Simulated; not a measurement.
## 2H-TiI2 monolayer: gap against applied field, fitted and tested on a withheld row

System: 2H-TiI2 monolayer, 2 I and 1 Ti in the cell. Cell as run: a = 3.715, b = 3.715, c = 21.610 Å, angles 90.0, 90.0, 120.0°, 3 atoms. From the study “2H-TiI2 monolayer in a perpendicular field”.

Method: plane-wave DFT, PBE-D4, built-in PAW; response to a field along the normal, atoms held. The program's warnings: xc potential rough in thin density. Semilocal functionals give gaps that are too small, and excitons are not included. The field series itself is without spin-orbit coupling.

The smaller of the gaps on the path and on the k-mesh, counted as 0 under 0.03 eV.

Results; the value marked ? is withheld:

| applied field (V/Å) | gap (eV) |
| --- | --- |
| -0.3 | 0.6785 |
| -0.1 | ? |
| 0 | 0.6810 |
| 0.1 | 0.6808 |
| 0.5 | 0.6735 |

Q: What gap should the row at applied field = -0.1 V/Å hold? Fit a suitable law to the other rows.

**Law.** A field shifts band edges to first order where they sit on different layers and to second order through mixing, so the gap is fitted as a parabola in the field. In symbols, E_g = c0 + c1 F + c2 F², with gap in eV.

**Fit.** Least squares on 4 rows gives c0 = 0.681065, c1 = -3.0363e-4 and c2 = -0.02963.

| applied field (V/Å) | computed | fit | computed − fit |
| --- | --- | --- | --- |
| -0.3 | 0.6785 | 0.67849 | 0.00001 |
| 0 | 0.6810 | 0.68107 | -0.00006 |
| 0.1 | 0.6808 | 0.68074 | 0.00006 |
| 0.5 | 0.6735 | 0.67351 | -0.00001 |

The linear term is -3.0e-4 eV per V/Å and the quadratic one -0.0296 eV per (V/Å)².

**Prediction.** At applied field = -0.1 V/Å the law predicts 0.68080 eV. The computed value is 0.6808 eV, within one unit of its last digit of the prediction. The row lies between fitted rows, so this is an interpolation.

Wall times in the study that this comes from, which may hold more runs than are used here (PBE-D4, TiI2, 3 atoms, k-mesh 12×12×1, cutoff 420 eV), all on 2 threads of Arm Neoverse V1, shared host:

| run | runs | wall time |
| --- | --- | --- |
| SCF, bands and DOS | 2 | 24 to 26 s each |
| SCF and bands | 3 | 18 s each |

[Hosts, paths, dates, database ids (printed as entryN), source tags and the programs' standing remarks are cut or masked in the printed files.]

[Maps of the electrostatic potential energy from the program leave out the sawtooth potential of an applied field or a dipole correction, so their vacuum need not be flat; planar profiles and work functions include it.]
